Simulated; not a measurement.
# From LDA to G0W0: ZrSe2/ZrSe2 (1T multilayer)

How far does one-shot GW move the LDA gap of ZrSe2/ZrSe2 (1T multilayer)?

Program: an electronic-structure code. Level of theory: LDA, then G0W0 on it, plane waves, PAW. Results are calculated unless marked as measured.

This is a report of a sequence of runs, with most program output left out.

In doubt: masses and optical values from hybrid runs of this build are listed as unsure (in some of the runs), which bears on the screening that GW takes from such a start.

### 1. Set-up

The cell holds 6 atoms: 2 Zr and 4 Se. Its edges and angles: a = 3.790 Å, b = 3.790 Å, c = 46.000 Å, α = 90.0°, β = 90.0°, γ = 120.0°. Regions: layer 1 (ZrSe2), 3 atoms (1 Zr and 2 Se); layer 2 (ZrSe2), 3 atoms (1 Zr and 2 Se). Vacuum lies along c.

The start is a generated structure, not a measured one. The default PAW set here is soft_2. Its files were made with PBE. The Coulomb interaction is cut off across the vacuum.

### 2. Relaxation

The structure is relaxed first.

This step: DFT, LDA, plane waves, PAW.

input.yaml reads:

```yaml
crystal:
  lattice:
    - [3.79, 0.0, 0.0]
    - [-1.895, 3.2822362803, 0.0]
    - [0.0, 0.0, 46.0]
  atoms:
    - { symbol: Zr, position: [0.0, 0.0, 0.4319565218] }
    - { symbol: Se, position: [0.3333333333, 0.6666666667, 0.4663043478] }
    - { symbol: Se, position: [0.6666666667, 0.3333333333, 0.3976086956] }
    - { symbol: Zr, position: [0.0, 0.0, 0.5680434782] }
    - { symbol: Se, position: [0.3333333333, 0.6666666667, 0.6023913044] }
    - { symbol: Se, position: [0.6666666667, 0.3333333333, 0.5336956522] }
  periodic: [true, true, false]
kpoints:
  mp_grid: { grid: [6, 6, 1] }
hamiltonian:
  xc: lda
scf:
  occupations: { method: fermi_dirac, width: 0.02 }
relax:
  f_tol: 0.01
  max_steps: 100
  cell: {}
output:
  write_density: true
  write_potential: true
  elf: true
  volumetric_format: npy
```

Launch:

```
$ dft run input.yaml --threads 4 --pin off --max-ram 17510MiB --backend cpu --events-out ev --progress --plain --runs-dir out
```

Elapsed: 24 s, on 4 threads of Arm Neoverse V1, shared host; peak memory 1.1 GiB.

Step by step:

| step | energy less that of the first step (eV) | largest force component (eV/Å) | volume (Å³) |
| --- | --- | --- | --- |
| 1 | 0.0000 | 0.4967 | 572.23 |
| 2 | 0.0162 | 0.8793 | 547.32 |
| 3 | -0.1135 | 0.1276 | 548.77 |
| 4 | -0.1201 | 0.0112 | 549.35 |
| 5 | -0.1204 | 0.0226 | 549.11 |
| 6 | -0.1205 | 0.0009 | 549.06 |
| 7* | -0.1195 | 0.0008 | 549.06 |

Relaxation steps marked * repeat the geometry before them on a plane-wave basis chosen anew for their cell, so energy and pressure can jump there. Relaxation step 2 was tried and not accepted.

Forces are held to the 12 operations that the run works with; a distortion that breaks them can't arise in this run.

| cell as run | before | after | change |
| --- | --- | --- | --- |
| a (Å) | 3.790 | 3.712 | -2.0 % |
| b (Å) | 3.790 | 3.712 | -2.0 % |

The atoms that moved most (Å, along periodic axes as changes of fractional coordinates times the final cell, across vacuum about the mean position):

| atom | dx | dy | dz | length |
| --- | --- | --- | --- | --- |
| Se3 | 0.000 | 0.000 | 0.170 | 0.170 |
| Se5 | 0.000 | 0.000 | -0.170 | 0.170 |
| Zr4 | 0.000 | 0.000 | -0.155 | 0.155 |
| Zr1 | 0.000 | 0.000 | 0.155 | 0.155 |
| Se2 | 0.000 | 0.000 | 0.147 | 0.147 |
| Se6 | 0.000 | 0.000 | -0.147 | 0.147 |

The relaxed structure:

```cif
data_structure
_symmetry_space_group_name_H-M 'P 1'
_symmetry_Int_Tables_number 1
_cell_length_a 3.7125
_cell_length_b 3.7125
_cell_length_c 46.0000
_cell_angle_alpha 90.000
_cell_angle_beta 90.000
_cell_angle_gamma 120.000
_cell_volume 549.06
loop_
_atom_site_label
_atom_site_type_symbol
_atom_site_fract_x
_atom_site_fract_y
_atom_site_fract_z
_atom_site_occupancy
Zr1 Zr 0.00000 0.00000 0.43532 1
Se2 Se 0.33333 0.66667 0.46950 1
Se3 Se 0.66667 0.33333 0.40130 1
Zr4 Zr 0.00000 0.00000 0.56468 1
Se5 Se 0.33333 0.66667 0.59870 1
Se6 Se 0.66667 0.33333 0.53050 1
```

The program's warnings for this run: xc potential rough in thin density.

### 3. The LDA band structure

Levels along a band path and on the mesh show where this functional puts the band edges.

The cell differs from the one that the last finished run ended in (c 46.000 → 41.400 Å).

input.yaml reads:

```yaml
crystal:
  lattice:
    - [3.7124920231, 0.0, 0.0]
    - [-1.8562460115, 3.2151124033, 0.0]
    - [0.0, 0.0, 41.4]
  atoms:
    - { symbol: Zr, position: [0.0, 0.0, 0.4281324749] }
    - { symbol: Se, position: [0.3333333333, 0.6666666667, 0.4661134961] }
    - { symbol: Se, position: [0.6666666667, 0.3333333333, 0.3903370596] }
    - { symbol: Zr, position: [0.0, 0.0, 0.5718675251] }
    - { symbol: Se, position: [0.3333333333, 0.6666666667, 0.6096629404] }
    - { symbol: Se, position: [0.6666666667, 0.3333333333, 0.5338865039] }
  periodic: [true, true, false]
kpoints:
  mp_grid: { grid: [6, 6, 1] }
  band_path:
    path:
      - [0, 0, 0]
      - [0.5, 0, 0]
      - [0.3333333333333, 0.3333333333333, 0]
      - [0, 0, 0]
    npoints: 10
hamiltonian:
  xc: lda
scf:
  occupations: { method: fermi_dirac, width: 0.02 }
  n_extra_bands: 6
output:
  eigenvalues: true
  forces: true
  stress: true
  write_density: true
  write_potential: true
  elf: true
  volumetric_format: npy
```

The job ended after 7.8 s (4 threads; peak memory 1 GiB; 30 s of CPU time).

This step gave:

```
filled bands                    : 44
gap                             : 0.1689 eV
valence top at                  : Γ
conduction bottom at            : M
least direct gap                : 0.9541 eV
cell height                     : 41.4 Å
thickness between outer atoms   : 9.080 Å
ionisation potential (top face) : 5.638 eV
electron affinity (top face)    : 5.469 eV
```

Over mesh and path the gap is 0.169 eV, from k = Γ to k = (0.500, 0.000, 0.000). The least direct gap found is 0.954 eV, at k = Γ. The program's warnings for this run: xc potential rough in thin density.

Electronic bands along the path, in eV, zero at the top of the highest nominally filled band:

| point | band 41 | band 42 | band 43 | band 44 | band 45 | band 46 | band 47 | band 48 |
| --- | --- | --- | --- | --- | --- | --- | --- | --- |
| Γ | -0.15 | -0.15 | 0.00 | 0.00 | 0.95 | 0.95 | 0.98 | 0.98 |
| halfway | -1.20 | -1.19 | -1.01 | -0.70 | 0.62 | 0.68 | 2.13 | 2.20 |
| M | -2.06 | -1.30 | -1.29 | -1.03 | 0.17 | 0.30 | 2.61 | 2.62 |
| halfway | -2.44 | -2.11 | -1.86 | -1.56 | 0.97 | 1.20 | 2.53 | 2.56 |
| K | -2.41 | -2.21 | -2.21 | -1.96 | 1.77 | 1.80 | 2.19 | 2.19 |
| halfway | -1.94 | -1.91 | -1.05 | -0.89 | 1.17 | 1.30 | 1.62 | 1.83 |
| Γ | -0.15 | -0.15 | 0.00 | 0.00 | 0.95 | 0.95 | 0.98 | 0.98 |

Valence density in the ca plane at fractional y = 0.000, with atoms of Zr within 0.2 Å of it. It is the smooth field of the valence electrons, not physical close to the nuclei.

Values in e/Å³, 6 rows by 16 columns, each cell a mean:
```
0.0 0.0 0.0 0.0 0.0 0.0 0.0 0.1 2.2 2.4 0.1 0.0 0.0 0.1 2.4 2.2
0.0 0.0 0.0 0.0 0.0 0.0 0.1 0.2 0.4 0.5 0.2 0.1 0.1 0.2 0.5 0.4
0.0 0.0 0.0 0.0 0.0 0.0 0.1 0.4 0.2 0.2 0.4 0.1 0.1 0.4 0.2 0.2
0.0 0.0 0.0 0.0 0.0 0.0 0.1 0.3 0.2 0.2 0.3 0.1 0.1 0.3 0.2 0.2
0.0 0.0 0.0 0.0 0.0 0.0 0.1 0.2 0.9 0.9 0.2 0.1 0.1 0.2 0.9 0.9
0.0 0.0 0.0 0.0 0.0 0.0 0.0 0.1 2.6 2.7 0.1 0.0 0.0 0.1 2.7 2.6
```
Columns run along c (16.0 Å, from fractional 0.22 to 0.60 of the cell), rows up along a (3.7 Å). Atoms in or near the plane, at fractional coordinates: Zr at (0.43, 0.00), Zr at (0.57, 0.00).

ELF in the ca plane at fractional y = 0.000, with atoms of Zr within 0.2 Å of it. It is the smooth field of the valence electrons, not physical close to the nuclei.

Values, 6 rows by 16 columns, each cell a mean:
```
0.00 0.00 0.00 0.00 0.00 0.01 0.07 0.14 0.60 0.62 0.14 0.06 0.06 0.14 0.62 0.60
0.00 0.00 0.00 0.00 0.00 0.05 0.35 0.54 0.29 0.29 0.53 0.25 0.25 0.53 0.29 0.29
0.00 0.00 0.00 0.00 0.01 0.15 0.61 0.73 0.43 0.40 0.73 0.40 0.40 0.73 0.40 0.43
0.00 0.00 0.00 0.00 0.01 0.12 0.56 0.71 0.36 0.33 0.71 0.37 0.37 0.71 0.33 0.36
0.00 0.00 0.00 0.00 0.00 0.03 0.23 0.40 0.40 0.41 0.39 0.17 0.17 0.39 0.41 0.40
0.00 0.00 0.00 0.00 0.00 0.00 0.05 0.09 0.58 0.58 0.10 0.04 0.04 0.10 0.58 0.58
```
Columns run along c (16.0 Å, from fractional 0.22 to 0.60 of the cell), rows up along a (3.7 Å). Atoms in or near the plane, at fractional coordinates: Zr at (0.43, 0.00), Zr at (0.57, 0.00).

### 4. G0W0 on the 6×6×1 mesh

G0W0 replaces the xc potential by a self-energy built once from the orbitals of the start. Levels are corrected in the window of bands that the input names, at points of the mesh.

This step: G0W0 on LDA, plane waves, PAW.

input.yaml, the sections that differ from step 3:

```yaml
kpoints:
  mp_grid: { grid: [6, 6, 1] }
scf:
  occupations: { method: fixed }
  convergence: { dr2_threshold: 1.0e-10 }
gw:
  n_empty_bands: 588
  ecut_chi: 65.0
  qp_bands: [v2, c2]
  qp_kpoints: band_edges
  screening: { model: contour_deformation }
# crystal, hamiltonian: as in step 3
# output: removed
```

Elapsed: 7.9 min, on 4 threads; peak memory 4.8 GiB; 31 min of CPU time.

Numbers from this step:

- bands summed: 632
- plane waves in the screening matrix: 625
- q-points in the mesh: 36
- G0W0 gap over the corrected points: 0.7732 eV
- k of the valence top: 0, 0, 0
- k of the conduction bottom: 0, -0.5, 0
- starting gap on the mesh: 0.1683 eV
- Z at the valence top: 0.7094
- Z at the conduction bottom: 0.7016
- least direct G0W0 gap over the corrected points: 1.695 eV

Over 4 of 7 irreducible mesh points the G0W0 gap is 0.773 eV, from k = Γ to k = (0.000, -0.500, 0.000). The LDA gap of this run on the mesh is 0.168 eV. The two states that bound the G0W0 gap lie that far apart at the start, so the correction of the gap is 0.773 − 0.168 = +0.605 eV. The start of this run differs from the step before in occupations.

Labels follow the order of the start: v1 is the top filled band, c1 the lowest empty one; levels that stay degenerate share a row, the window can cut a multiplet, doubted levels are not marked in this list, bands outside the window were not corrected, and the list may be a part of the corrected levels. The levels before and after the correction (eV, zero at the valence-band top of each column):

|  | conduction bottom | valence top |
| --- | --- | --- |
| Kohn-Sham | 0.17 | 0.00 |
| G0W0 | 0.77 | 0.00 |

|  | level | occupation | energy (eV) |
| --- | --- | --- | --- |
| Kohn-Sham | Γ v2-v1 | 2 | 0.000 |
| Kohn-Sham | Γ c1-c2 | 0 | 0.953 |
| Kohn-Sham | (0 -0.5 0) v2 | 2 | -1.286 |
| Kohn-Sham | (0 -0.5 0) v1 | 2 | -1.033 |
| Kohn-Sham | (0 -0.5 0) c1 | 0 | 0.168 |
| Kohn-Sham | (0 -0.5 0) c2 | 0 | 0.301 |
| G0W0 | Γ v2-v1 | 2 | 0.000 |
| G0W0 | Γ c1-c2 | 0 | 1.695 |
| G0W0 | (0 -0.5 0) v2 | 2 | -1.385 |
| G0W0 | (0 -0.5 0) v1 | 2 | -1.140 |
| G0W0 | (0 -0.5 0) c1 | 0 | 0.773 |
| G0W0 | (0 -0.5 0) c2 | 0 | 0.922 |

The parts of the quasiparticle energy for the two states that bound the G0W0 gap, in eV on the run's own scale (QP = start + Σx + Σc − Vxc, with Σc at the quasiparticle energy):

| edge | k | band | start | Σx | Σc | Vxc | Z | QP |
| --- | --- | --- | --- | --- | --- | --- | --- | --- |
| valence top | Γ | 43 | −5.638 | −17.572 | 1.392 | −16.185 | 0.709 | −5.633 |
| conduction bottom | (0.000, -0.500, 0.000) | 45 | −5.469 | −10.299 | −4.016 | −14.925 | 0.702 | −4.859 |

### 5. Spin-orbit coupling in LDA

This run has two-component orbitals with spin-orbit coupling.

This step: DFT, LDA with spin-orbit coupling, plane waves, PAW.

input.yaml, the sections that differ from step 4:

```yaml
kpoints:
  mp_grid: { grid: [6, 6, 1] }
  band_path:
    path: [[0.0, 0.0, 0.0], [0.5, 0.0, 0.0], [0.3333333333, 0.3333333333, 0.0]]
    npoints: 1
scf:
  occupations: { method: fermi_dirac, width: 0.02 }
  n_extra_bands: 12
magnetization:
  noncollinear: true
  spin_orbit: true
output:
  eigenvalues: true
  forces: true
  stress: true
# crystal, hamiltonian: as in step 4
# gw: removed
```

Wall time 42 s (4 threads); peak memory 3 GiB; 2.8 min of CPU time.

Numbers from this step:

```yaml
gap: 0.01564 eV
valence_top_at: Γ
conduction_bottom_at: M
least_direct_gap: 0.7982 eV
cell_height: 41.4 Å
thickness_between_outer_atoms: 9.080 Å
ionisation_potential_top_face: 5.479 eV
electron_affinity_top_face: 5.464 eV
```

Over mesh and listed points the gap is 0.016 eV, from k = Γ to k = (0.500, 0.000, 0.000). The least direct gap found is 0.798 eV, at k = Γ. A gap this narrow can be one between bands that have crossed; their order was not checked. It is no wider than five times the smearing of 0.02 eV. LDA+SOC against LDA: 0.016 − 0.169 = −0.153 eV, with the same mesh, set of files (read in its fully relativistic form for the spin-orbit run) and cutoff, and both edges at the same k points. The spin-orbit run sees mesh and listed points alone, so its gap is an upper bound: the coupling can move an edge off these points, and the change over the zone, its sign included where it is small, is not known. The order of the bands was not checked, so with a gap cut this far they may have crossed.

### 6. Side by side

Each gap is the least one over the points named; times are wall times on shared hosts, not benchmarks. A G0W0 time includes the run's own self-consistent start. Runs with listed points see these and the mesh alone, so an edge that moves elsewhere is missed. Rows marked * are further runs, not shown as steps, whose inputs differ from the G0W0 step on the same start in the columns given; solver thresholds can differ too. Symmetry makes (0.500, 0.000, 0.000) and (0.000, -0.500, 0.000) one point.

| level | mesh | files, cutoff | bands summed, screening | points | gap (eV) | valence top | conduction bottom | least direct gap (eV) | time |
| --- | --- | --- | --- | --- | --- | --- | --- | --- | --- |
| LDA | 6×6×1 | soft_2 PAW, 420 eV | - | mesh and path | 0.169 | Γ | (0.500, 0.000, 0.000) | 0.954 | 7.8 s |
| LDA+SOC | 6×6×1 | soft_2 PAW, 420 eV | - | mesh and listed points | 0.016 | Γ | (0.500, 0.000, 0.000) | 0.798 | 42 s |
| G0W0@LDA* | 6×6×1 | soft_2 PAW, 420 eV | 286, 36 eV | 4 of 7 irreducible mesh points | 0.682 | Γ | (0.000, -0.500, 0.000) | 1.613 | 1.8 min |
| G0W0@LDA | 6×6×1 | soft_2 PAW, 420 eV | 632, 65 eV | 4 of 7 irreducible mesh points | 0.773 | Γ | (0.000, -0.500, 0.000) | 1.695 | 7.9 min |

### 7. What came out

```yaml
lda_gap_over_mesh_and_path: 0.169 eV, from k = Γ to k = (0.500, 0.000, 0.000)
g0w0_lda_gap_over_4_of_7_irreducible_mesh_points: 0.773 eV, from k = Γ to k = (0.000, -0.500, 0.000)
lda_soc_gap_over_mesh_and_listed_points: 0.016 eV
gw_settings: 6×6×1 mesh, 588 empty bands, screening to 65 eV
known_limits: finite bands, screening cutoff and k mesh; no spin-orbit coupling in G0W0; screening cutoff under 40 eV in some runs
```

In words: Over 4 of 7 irreducible mesh points the G0W0 gap is 0.773 eV, from k = Γ to k = (0.000, -0.500, 0.000). The LDA gap of this run on the mesh is 0.168 eV. The two states that bound the G0W0 gap lie that far apart at the start, so the correction of the gap is 0.773 − 0.168 = +0.605 eV. The valence state moves by −5.633 − (−5.638) = +0.005 eV and the conduction state by −4.859 − (−5.469) = +0.610 eV, on the run's own scale; with 286 bands the edge states move by +0.313 and +0.827 eV, so the split between the edges depends on the bands and cutoff. Both edges that LDA shows over mesh and path lie at k points where levels were corrected. Levels at other points were not corrected, so a lower G0W0 gap elsewhere in the zone is not ruled out. From 286 bands and 36 eV to 632 bands and 65 eV the gap moves by 0.773 − 0.682 = +0.091 eV; bands and screening cutoff rise together, so their parts are not told apart. Two runs can't test a law of convergence, so the limit is not known. G0W0 on other starts in this series, not shown as steps and not all at these settings: 1.101 eV on HSE06 (6×6×1, soft_2 PAW, 317 bands, 39 eV). LDA+SOC against LDA: 0.016 − 0.169 = −0.153 eV, with the same mesh, set of files (read in its fully relativistic form for the spin-orbit run) and cutoff, and both edges at the same k points. The spin-orbit run sees mesh and listed points alone, so its gap is an upper bound: the coupling can move an edge off these points, and the change over the zone, its sign included where it is small, is not known. The order of the bands was not checked, so with a gap cut this far they may have crossed. What spin-orbit coupling does to the G0W0 levels was not computed, so no sum with the G0W0 gap is formed. The G0W0 runs are scalar-relativistic. No pair of G0W0 runs that differ in the mesh alone is shown (6×6×1 is a supercell whose nearest images lie 22 Å apart), so the error from the mesh is not known here. G0W0 is shown with one set of atomic data (soft_2 PAW), so the error from the files is not known here. A screening cutoff under 40 eV is crude: G0W0@LDA with 286 bands at 36 eV.

[Paths, hosts, dates, memory and timing lines, banners, echoed tables and standing remarks are left out of the program output.]

[Logs are printed without paths, hosts, clocks, repeated set-up lines and the standing remarks that a program may print on its own settings, such as how far it seeks lower states.]

[Runs of the session that timed out or met a known fault of the program may be left out.]

[Cells called generated may have been cut or substituted from an entry of the Crystallography Open Database or the Materials Project.]

[Hosts, paths, dates, database ids (printed as entryN), source tags and the programs' standing remarks are cut or masked in the printed files.]
